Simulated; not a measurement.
# A thicker film of BaF2 (111) from two thinner ones

In a field along its normal an insulating film takes a dipole p. Written as a length, p/(ε₀AE), it should grow by 1 − 1/ε for each ångström added.

How it was computed: unnamed code, plane waves with PAW datasets (the program's set soft_2), PBEsol; fluorite films relaxed at a bulk in-plane lattice constant near the measured one, then held in weak fields of both signs with a dipole correction (A is the cell's area, E the outer field).

| run | distance between the outer atoms (Å) | p/(ε₀AE) (Å) |
| --- | --- | --- |
| 2 units | 5.001 | 4.187 |
| 3 units | 8.518 | 6.234 |
| 5 units | 15.540 | ? |

**Question.** What value belongs in the row marked “?”, and how far can the other rows tell?

Two rows fix a line: slope = (6.234 − 4.187) / (8.518 − 5.001) = 0.5820, intercept 1.2765. That slope means ε = 1/(1 − 0.5820) = 2.39. At 15.540 it gives 0.5820 × 15.540 + 1.2765 = 10.321 Å, beyond the rows fitted. Rounding of the rows alone allows about ±0.004 Å there; two rows can't show whether the line holds.

The run itself gives 10.344 Å: a miss of +0.023 Å, or 0.2 % of the value. The length is met to within 1 %, though ε is more sensitive than the length: the two thickest films give ε = 2.41.

Caveats: This is the electronic response alone. A unit is one step of the cut along the normal (a plane, a pair of planes or a cell), and the layers relax along it, away from their bulk spacing where the functional's lattice constant differs from the one held.

Wall times in the study that this comes from, which may hold more runs than are used here (PBEsol, BaF2, k-mesh 6×6×1, cutoff 420 eV), all on 4 threads of Arm Neoverse V2, shared host:

| run | atoms | runs | wall time |
| --- | --- | --- | --- |
| relaxation of atoms | 6 | 3 | 5.6 to 13 s each |
| SCF | 6 | 2 | 2.8 s each |
| relaxation of atoms | 9 | 3 | 11 to 24 s each |
| SCF | 9 | 2 | 4.9 to 5 s each |
| relaxation of atoms and DOS | 15 | 1 | 53 s |
| SCF | 15 | 2 | 12 s each |
| relaxation of atoms | 15 | 2 | 33 to 36 s each |
